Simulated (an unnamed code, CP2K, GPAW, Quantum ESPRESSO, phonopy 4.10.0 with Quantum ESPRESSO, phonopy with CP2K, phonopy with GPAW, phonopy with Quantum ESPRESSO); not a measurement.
# NaCa (Pm-3m): modes at Γ in several programs

Wanted: relaxed cell and Γ modes of NaCa (Pm-3m), from more than one program.

Method: DFT LDA, scalar-relativistic, plane waves, JTH PAW pseudopotentials (first level), in Quantum ESPRESSO 7.5.

The structure was built from a prototype and need not be the compound's stable phase.

## Step 1: The structure

It takes space group Pm-3m (No. 221, cubic). Conventional cell: a = 4.218 Å, b = 4.218 Å, c = 4.218 Å, α = 90.00°, β = 90.00°, γ = 90.00°. Nearest to Ca lie 8 Na at 3.65 Å. Nearest to Na lie 8 Ca at 3.65 Å. Farther neighbours are not listed.

## Step 2: A probe with smearing

A cheap run with smearing and empty bands tells whether the crystal has a gap, which sets the smearing width and the k meshes later on.

This step: DFT LDA, scalar-relativistic, plane waves, PAW; PAW set soft_1 (unnamed code).

Input file input.yaml:

```yaml
crystal:
  lattice:
    - [4.21810027, 0.0, 0.0]
    - [0.0, 4.21810027, 0.0]
    - [0.0, 0.0, 4.21810027]
  atoms:
    - { symbol: Ca, position: [0.0, 0.0, 0.0] }
    - { symbol: Na, position: [0.5, 0.5, 0.5] }
kpoints:
  mp_grid: { grid: [4, 4, 4] }
hamiltonian:
  xc: lda
  pseudopotentials: { kind: paw, paw: { folder: soft_1 }, xc_functional: pbe }
scf:
  occupations: { method: gaussian, width: 0.1 }
output:
  forces: true
  stress: true
  eigenvalues: true
```

Run with:

```bash
dft run input.yaml --threads 4 --pin off --max-ram 9216MiB --backend cpu --events-out ev --progress --plain --runs-dir out
```

Numbers of over 12 decimals in the logs are rounded to 6 here.

Log:

```text
Engine: dft, aarch64-unknown-linux-gnu
Pseudopotentials: kind: paw
Pseudopotential: Ca, paw, valence charge 10, recommended cutoff 420 eV (normal), soft_1/Ca.paw
Pseudopotential: Na, paw, valence charge 9, recommended cutoff 420 eV (normal), soft_1/Na.paw
Functional definition: SPW92
  exchange = slater_x
  correlation = pw_c
Crystal: 2 atoms, lattice volume = 75.050 Å³
Basis set: ecut = 420 eV, 1419 PW (Γ)
Bands: 14, of which v1, the nominal top of the filled ones, is band 10 counted from 1 (9 counted from 0)
Symmetry: 48 space group operations
Space group: Pm-3m (ITA 221), of the structure as read, at distance tolerance 4.2e-5 Å
k-points: 10 of 64
Non-local potential: Ca, projectors of the file, l = 0: 3, l = 1: 2, l = 2: 2
Non-local potential: Na, projectors of the file, l = 0: 3, l = 1: 2, l = 2: 1
PAW form: soft (Blöchl's): semilocal exchange-correlation on the pseudo side does not see the compensation charge
[...]
E_ewald      = -1122.960141
  E_core_change = 0.424056  (= ΣΔE_core)
  E_smearing   = -0.007719  (= −TS)
  E_closure    = 0.000000  (closes the sum)
  Σ components = -3239.099921   (vs F -3239.099921, Δ=0.00e0)
--- Forces (eV/Å), atoms counted from 1 ---
  atom   1  Ca    -0.00000000     0.00000000    -0.00000000
  atom   2  Na     0.00000000    -0.00000000    -0.00000000
  max |Σ_I F_I| component: 8.02e-30 eV/Å
--- Stress (GPa, compression-positive) ---
       -1.041095       0.000000       0.000000
       -0.000000      -1.041095       0.000000
       -0.000000       0.000000      -1.041095
  P = ⅓ Tr σ = -1.0411 GPa (-10.411 kbar)
--- Band table (eV; the first three rows and the last of 10) ---
  k-point 0: bands = [... 6 lower, -19.6580, -19.6580, -0.2667, 4.3781, 4.3781, 6.4460, 6.4460, 6.4460]
  k-point 1: bands = [... 6 lower, -19.6571, -19.6571, 0.3062, 3.8241, 4.5841, 5.9353, 5.9353, 6.4937]
  k-point 2: bands = [... 6 lower, -19.6563, -19.6563, 1.6889, 2.1157, 4.8279, 5.6043, 5.6043, 6.5428]
  k-point 9: bands = [... 6 lower, -19.6856, -19.6856, 3.9480, 3.9480, 3.9480, 5.8835, 5.8835, 5.8835]
[key lines of the parts left out:]
SCF converged after 7 iterations
Free energy (F): -3239.099921 eV
Fermi energy:    3.809959 eV
```

Wall time 0.36 s (4 threads of Arm Neoverse V1, shared host); peak memory 0.28 GiB; 0.92 s of CPU time.

Worked out from the results:

- pressure: -1.041 GPa
- volume per atom: 37.53 Å³
- gap on the k-mesh: 0 eV

No gap opens on this mesh, so smearing is kept; the start stands at -1.0 GPa.

## Step 3: Relaxing the cell, Quantum ESPRESSO LDA

A level has its own equilibrium cell, which is sought here; levels that aren't relaxed below take the first one's cell. Plane waves with JTH PAW potentials: the basis doesn't move with the atoms and converges with the cutoff.

This step: DFT LDA, scalar-relativistic, plane waves, JTH PAW pseudopotentials (Quantum ESPRESSO 7.5).

Input file relax.py:

```python
import os
import numpy as np
from ase.io import read, write
from ase.calculators.espresso import Espresso, EspressoProfile
from ase.constraints import FixSymmetry
from ase.optimize import BFGS
from ase.filters import FrechetCellFilter

def calculator(label):
    return Espresso(profile=EspressoProfile(command='mpirun -n 4 pw.x -nk 4', pseudo_dir=os.path.abspath('pseudo')), directory=label,
                    pseudopotentials={'Ca': 'Ca.upf', 'Na': 'Na.upf'}, kpts=(10, 10, 10),
                    input_data=dict(ecutwfc=68.0, ecutrho=340.0, occupations='smearing', smearing='fd', degauss=0.00735, conv_thr=1e-10,
                                    mixing_beta=0.7, electron_maxstep=200, tprnfor=True, tstress=True, disk_io='none'))

atoms = read('POSCAR')
atoms.set_constraint(FixSymmetry(atoms, symprec=1e-3))
atoms.calc = calculator('relax')
opt = BFGS(FrechetCellFilter(atoms), trajectory='relax.traj')
if not opt.run(fmax=0.002, steps=80):
    raise RuntimeError('relaxation not converged')
print('cell', atoms.cell.cellpar().round(4), 'volume per atom', round(atoms.get_volume() / len(atoms), 4))
```

Input file POSCAR:

```
Ca Na
 1.0000000000000000
     4.2181002699999999    0.0000000000000000    0.0000000000000000
     0.0000000000000000    4.2181002699999999    0.0000000000000000
     0.0000000000000000    0.0000000000000000    4.2181002699999999
 Ca  Na 
   1   1
Direct
  0.0000000000000000  0.0000000000000000  0.0000000000000000
  0.5000000000000000  0.5000000000000000  0.5000000000000000
```

Run with:

```bash
python relax.py
```

Log:

```text
[clock times left out]
Step          Energy          fmax
BFGS:    0    -3237.360220        0.203485
BFGS:    1    -3237.361881        0.190421
BFGS:    2    -3237.372567        0.011814
BFGS:    3    -3237.372660        0.000582
cell [ 4.1288  4.1288  4.1288 90.     90.     90.    ] volume per atom 35.1913
```

Relaxation path:

```tsv
step	energy less that of the first step (eV)	volume (Å³)
1	0.0000	75.05
2	-0.0017	74.72
3	-0.0123	70.12
4	-0.0124	70.38
```

```tsv
conventional cell, symmetrised	before	after	change
a (Å)	4.218	4.129	-2.1 %
b (Å)	4.218	4.129	-2.1 %
c (Å)	4.218	4.129	-2.1 %
volume (Å³/atom)	37.53	35.19	-6.2 %
```

Final coordinates:

```
Ca Na
1.0
     4.12878    0.00000    0.00000
     0.00000    4.12878    0.00000
     0.00000    0.00000    4.12878
Ca Na
1 1
Direct
  0.00000 0.00000 0.00000
  0.50000 0.50000 0.50000
```

Worked out from the results:

```
volume per atom : 35.19 Å³
```

The cutoff is raised for this step, since the stress converges more slowly than the forces and a low one would shrink the cell.

## Step 4: Displaced cells, Quantum ESPRESSO LDA (own cell)

At the zone centre all cells move alike, so single atoms of the unit cell are moved, by 0.01 Å along the few directions that symmetry leaves unlike.

Input file forces.py:

```python
import os
import numpy as np
from ase.io import read, write
from ase.calculators.espresso import Espresso, EspressoProfile
from glob import glob

def calculator(label):
    return Espresso(profile=EspressoProfile(command='mpirun -n 4 pw.x -nk 4', pseudo_dir=os.path.abspath('pseudo')), directory=label,
                    pseudopotentials={'Ca': 'Ca.upf', 'Na': 'Na.upf'}, kpts=(10, 10, 10),
                    input_data=dict(ecutwfc=50.0, ecutrho=250.0, occupations='smearing', smearing='fd', degauss=0.00735, conv_thr=1e-10,
                                    mixing_beta=0.7, electron_maxstep=200, tprnfor=True, tstress=False, disk_io='none'))

forces = []
for name in sorted(glob('POSCAR-*')):
    atoms = read(name, format='vasp')
    atoms.calc = calculator(name.replace('POSCAR', 'disp'))
    forces.append(atoms.get_forces())
    print(name, 'energy', round(atoms.get_potential_energy(), 6), 'eV  largest force', round(float(abs(forces[-1]).max()), 5), 'eV/A', flush=True)
np.save('forces.npy', np.array(forces))
```

Input file POSCAR:

```
Ca Na
 1.0000000000000000
     4.1287809000000015    0.0000000000000000    0.0000000000000000
     0.0000000000000000    4.1287809000000015    0.0000000000000000
     0.0000000000000000    0.0000000000000000    4.1287809000000015
 Ca  Na 
   1   1
Direct
  0.0000000000000000  0.0000000000000000  0.0000000000000000
  0.5000000000000000  0.5000000000000000  0.5000000000000000
```

Input file displace.py:

```python
import phonopy
from phonopy.interface.calculator import read_crystal_structure, write_supercells_with_displacements

cell, info = read_crystal_structure('POSCAR', interface_mode='vasp')
ph = phonopy.Phonopy(cell, supercell_matrix=[1, 1, 1], primitive_matrix='P')
ph.generate_displacements(distance=0.01)
write_supercells_with_displacements('vasp', ph.supercell, ph.supercells_with_displacements)
ph.save('phonopy_disp.yaml')
print(len(ph.supercells_with_displacements), 'displaced supercells of', len(ph.supercell), 'atoms')
```

Run with:

```bash
python displace.py
python forces.py
```

Log:

```text
POSCAR-001 energy -3237.318912 eV  largest force 0.01358 eV/A
POSCAR-002 energy -3237.318912 eV  largest force 0.0136 eV/A
```

The largest force component is 0.014 eV/Å. The forces are taken at 50 Ry, well under the cutoff of the relaxation, so they carry a larger basis error.

## Step 5: From forces to phonons, Quantum ESPRESSO LDA (own cell)

Forces over shifts give the constants, symmetry fills in the rest, and the drift of the forces is removed so that the acoustic modes vanish at Γ.

Input file phonons.py:

```python
import numpy as np
import phonopy

ph = phonopy.load('phonopy_disp.yaml', produce_fc=False, is_nac=False)
f = np.load('forces.npy')
ph.forces = f - f.mean(axis=1, keepdims=True)
ph.produce_force_constants()
ph.symmetrize_force_constants()
ph.run_qpoints([[0, 0, 0]])
print('THz', np.round(ph.qpoints.frequencies[0], 3))
ph.set_irreps([0, 0, 0], degeneracy_tolerance=0.05)
ph.show_irreps()
```

Run with:

```bash
python phonons.py
```

Log:

```text
THz [-0.    -0.    -0.     4.768  4.768  4.768]

-------------------------------
  Irreducible representations
-------------------------------
q-point: [0. 0. 0.]
Point group: m-3m
Point group at q-point: m-3m

Original rotation matrices:

     1         2         3         4         5         6
 --------  --------  --------  --------  --------  --------
  1  0  0  -1  0  0   0 -1  0   0  1  0  -1  0  0   1  0  0
  0  1  0   0 -1  0   1  0  0  -1  0  0   0 -1  0   0  1  0
  0  0  1   0  0 -1   0  0  1   0  0 -1   0  0  1   0  0 -1

     7         8         9        10        11        12
 --------  --------  --------  --------  --------  --------
  0  1  0   0 -1  0   1  0  0  -1  0  0   0 -1  0   0  1  0
 -1  0  0   1  0  0   0 -1  0   0  1  0  -1  0  0   1  0  0
  0  0  1   0  0 -1   0  0 -1   0  0  1   0  0 -1   0  0  1

    13        14        15        16        17        18
 --------  --------  --------  --------  --------  --------
 -1  0  0   1  0  0   0  1  0   0 -1  0   0  0  1   0  0 -1
  0  1  0   0 -1  0   1  0  0  -1  0  0   1  0  0  -1  0  0
  0  0 -1   0  0  1   0  0 -1   0  0  1   0  1  0   0 -1  0

    19        20        21        22        23        24
 --------  --------  --------  --------  --------  --------
  0  0  1   0  0 -1   0  0  1   0  0 -1   0  0  1   0  0 -1
  0 -1  0   0  1  0  -1  0  0   1  0  0   0  1  0   0 -1  0
  1  0  0  -1  0  0   0 -1  0   0  1  0  -1  0  0   1  0  0

    25        26        27        28        29        30
 --------  --------  --------  --------  --------  --------
  0  0 -1   0  0  1   0  0 -1   0  0  1   0  0 -1   0  0  1
  1  0  0  -1  0  0   0 -1  0   0  1  0  -1  0  0   1  0  0
  0 -1  0   0  1  0  -1  0  0   1  0  0   0  1  0   0 -1  0

    31        32        33        34        35        36
 --------  --------  --------  --------  --------  --------
  0  0 -1   0  0  1   0  1  0   0 -1  0   1  0  0  -1  0  0
[...]
37        38        39        40        41        42
 --------  --------  --------  --------  --------  --------
[...]
43        44        45        46        47        48
 --------  --------  --------  --------  --------  --------
[...]
Transformation matrix:

 1.000  0.000  0.000
 0.000  1.000  0.000
 0.000  0.000  1.000

Rotation matrices after transformation matrix:

     E         i        C4        S4       C4^2       sgh
 --------  --------  --------  --------  --------  --------
[...]
C4        S4       C4^2       sgh       C2        sgd
 --------  --------  --------  --------  --------  --------
[...]
C4^2       sgh       C2        sgd       C3        S6
 --------  --------  --------  --------  --------  --------
[...]
C2        sgd       C3        S6        C4        S4
 --------  --------  --------  --------  --------  --------
[...]
C3        S6        C2        sgd       C3        S6
 --------  --------  --------  --------  --------  --------
[...]
C4        S4        C3        S6        C4        S4
 --------  --------  --------  --------  --------  --------
[...]
0  1  0   0 -1  0   0  0  1   0  0 -1   0  0  1   0  0 -1
  1  0  0  -1  0  0   1  0  0  -1  0  0   0 -1  0   0  1  0

    C3        S6        C2        sgd       C3        S6
 --------  --------  --------  --------  --------  --------
  0 -1  0   0  1  0  -1  0  0   1  0  0   0 -1  0   0  1  0
  0  0  1   0  0 -1   0  0  1   0  0 -1   0  0 -1   0  0  1
 -1  0  0   1  0  0   0  1  0   0 -1  0   1  0  0  -1  0  0

    C2        sgd       C3        S6        C4        S4
 --------  --------  --------  --------  --------  --------
 -1  0  0   1  0  0   0  1  0   0 -1  0   1  0  0  -1  0  0
  0  0 -1   0  0  1   0  0 -1   0  0  1   0  0 -1   0  0  1
  0 -1  0   0  1  0  -1  0  0   1  0  0   0  1  0   0 -1  0

Character table:

  1 (  -0.000): T1u
    ( 3,   0.0) ( 3, 180.0) ( 1,   0.0) ( 1, 180.0) ( 1, 180.0) ( 1,   0.0)
    ( 1,   0.0) ( 1, 180.0) ( 1, 180.0) ( 1,   0.0) ( 1, 180.0) ( 1,   0.0)
    ( 1, 180.0) ( 1,   0.0) ( 1, 180.0) ( 1,   0.0) ( 0,   0.0) ( 0,   0.0)
    ( 1, 180.0) ( 1,   0.0) ( 0,   0.0) ( 0,   0.0) ( 1,   0.0) ( 1, 180.0)
    ( 0,   0.0) ( 0,   0.0) ( 1, 180.0) ( 1,   0.0) ( 0,   0.0) ( 0,   0.0)
    ( 1,   0.0) ( 1, 180.0) ( 0,   0.0) ( 0,   0.0) ( 1,   0.0) ( 1, 180.0)
    ( 0,   0.0) ( 0,   0.0) ( 1, 180.0) ( 1,   0.0) ( 0,   0.0) ( 0,   0.0)
    ( 1, 180.0) ( 1,   0.0) ( 0,   0.0) ( 0,   0.0) ( 1,   0.0) ( 1, 180.0)

  4 (   4.768): T1u
    ( 3,   0.0) ( 3, 180.0) ( 1,   0.0) ( 1, 180.0) ( 1, 180.0) ( 1,   0.0)
    ( 1,   0.0) ( 1, 180.0) ( 1, 180.0) ( 1,   0.0) ( 1, 180.0) ( 1,   0.0)
    ( 1, 180.0) ( 1,   0.0) ( 1, 180.0) ( 1,   0.0) ( 0,   0.0) ( 0,   0.0)
    ( 1, 180.0) ( 1,   0.0) ( 0,   0.0) ( 0,   0.0) ( 1,   0.0) ( 1, 180.0)
    ( 0,   0.0) ( 0,   0.0) ( 1, 180.0) ( 1,   0.0) ( 0,   0.0) ( 0,   0.0)
    ( 1,   0.0) ( 1, 180.0) ( 0,   0.0) ( 0,   0.0) ( 1,   0.0) ( 1, 180.0)
    ( 0,   0.0) ( 0,   0.0) ( 1, 180.0) ( 1,   0.0) ( 0,   0.0) ( 0,   0.0)
    ( 1, 180.0) ( 1,   0.0) ( 0,   0.0) ( 0,   0.0) ( 1,   0.0) ( 1, 180.0)
```

Worked out from the results:

| Property | Result |
| --- | --- |
| highest optical zone-centre mode (no LO-TO term) | 159.1 cm⁻¹ |
| lowest optical zone-centre mode | 159.1 cm⁻¹ |

No LO-TO term; unit eigenvectors of the mass-weighted matrix. The modes at Γ (shares of kinetic energy by element, %):

```tsv
mode	frequency (cm⁻¹)	symmetry	Ca %	Na %
1	0.0	T1u	64	36
2	0.0	T1u	64	36
3	0.0	T1u	64	36
4	159.1	T1u	36	64
5	159.1	T1u	36	64
6	159.1	T1u	36	64
```

Displacements in mode 5 (159.1 cm⁻¹), the largest set to 1:
```
Ca1 -0.57  0.00  0.00
Na2  1.00  0.00  0.00
```

The lowest optical mode at Γ lies at 159 cm⁻¹.

## Step 6: Forces on displaced atoms, GPAW LDA

Plane waves don't move with the atoms and converge with the cutoff; the PAW setups add fixed atomic parts.

This step: DFT LDA, scalar-relativistic, plane waves, GPAW PAW setups (GPAW 26.7.0).

Input file forces.py:

```python
import os
import numpy as np
from ase.io import read, write
from gpaw import GPAW, PW, FermiDirac
from glob import glob
from ase.parallel import parprint, world

def calculator(label):
    return GPAW(mode=PW(650), xc='LDA', kpts={'size': (10, 10, 10), 'gamma': True}, occupations=FermiDirac(0.1),
                convergence={'forces': 1e-4, 'density': 1e-7}, maxiter=200, txt=label + '.txt')

forces = []
for name in sorted(glob('POSCAR-*')):
    atoms = read(name, format='vasp')
    atoms.calc = calculator(name.replace('POSCAR', 'disp'))
    forces.append(atoms.get_forces())
    parprint(name, 'energy', round(atoms.get_potential_energy(), 6), 'eV  largest force', round(float(abs(forces[-1]).max()), 5), 'eV/A', flush=True)
if world.rank == 0:
    np.save('forces.npy', np.array(forces))
```

POSCAR is that of step 4.

displace.py is that of step 4.

Run with:

```bash
python displace.py
mpirun -n 4 gpaw python forces.py
```

Log:

```text
POSCAR-001 energy -3.653686 eV  largest force 0.01361 eV/A
POSCAR-002 energy -3.653686 eV  largest force 0.01361 eV/A
```

Worked out from the results:

- net force left over, by displaced cell: 0, 0 eV/Å

The largest force component is 0.014 eV/Å.

(Continued in part 2 of 2.)

[Host names and launcher messages were left out of these logs when they were recorded.]

[Logs are printed without paths, hosts, clocks, repeated set-up lines and the standing remarks that a program may print on its own settings, such as how far it seeks lower states.]

[Hosts, paths, dates, database ids (printed as entryN), source tags and the programs' standing remarks are cut or masked in the printed files.]
